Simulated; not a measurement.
ZrSe2 (2H monolayer), computed twice by G0W0.

The cell holds 3 atoms: 1 Zr and 2 Se. Its edges and angles: a = 3.706 Å, b = 3.706 Å, c = 29.900 Å, α = 90.0°, β = 90.0°, γ = 120.0°. Vacuum lies along c.

```xyz
3
Lattice="3.7065 0.0000 0.0000 -1.8532 3.2099 0.0000 0.0000 0.0000 29.9000" Properties=species:S:1:pos:R:3
Zr    0.0000    2.1399   14.9500
Se    1.8532    1.0700   16.6375
Se    1.8532    1.0700   13.2625
```

The structure was relaxed with PBE. The runs that relaxed it are not among those shown.

The first (start PBE, 6×6×1 mesh, 689 empty bands, screening to 90 eV, PAW set soft_1 files; 4 threads of Arm Neoverse V2, shared host) gave, on its mesh: starting gap 0.91 eV, G0W0 gap 1.94 eV, mean of 1 + 4πα/V (set by the cell height) 2.58, 11 min.

The second changes empty bands from 689 to 113 and screening cutoff (eV) from 90.0 to 27.0. What does it give?

It gave: starting gap 0.91 eV, G0W0 gap 1.82 eV, mean of 1 + 4πα/V (set by the cell height) 2.61, 25 s. The G0W0 gap moves by −0.12 eV, −0.0001 eV from the start and −0.12 eV from the correction.

Limits: not at the basis limit; coarse mesh for a sheet; no spin-orbit coupling.

[Paths, hosts, dates, memory and timing lines, banners, echoed tables and standing remarks are left out of the program output.]

[Logs are printed without paths, hosts, clocks, repeated set-up lines and the standing remarks that a program may print on its own settings, such as how far it seeks lower states.]

[Runs of the session that timed out or met a known fault of the program may be left out.]

[Cells called generated may have been cut or substituted from an entry of the Crystallography Open Database or the Materials Project.]

[Hosts, paths, dates, database ids (printed as entryN), source tags and the programs' standing remarks are cut or masked in the printed files.]
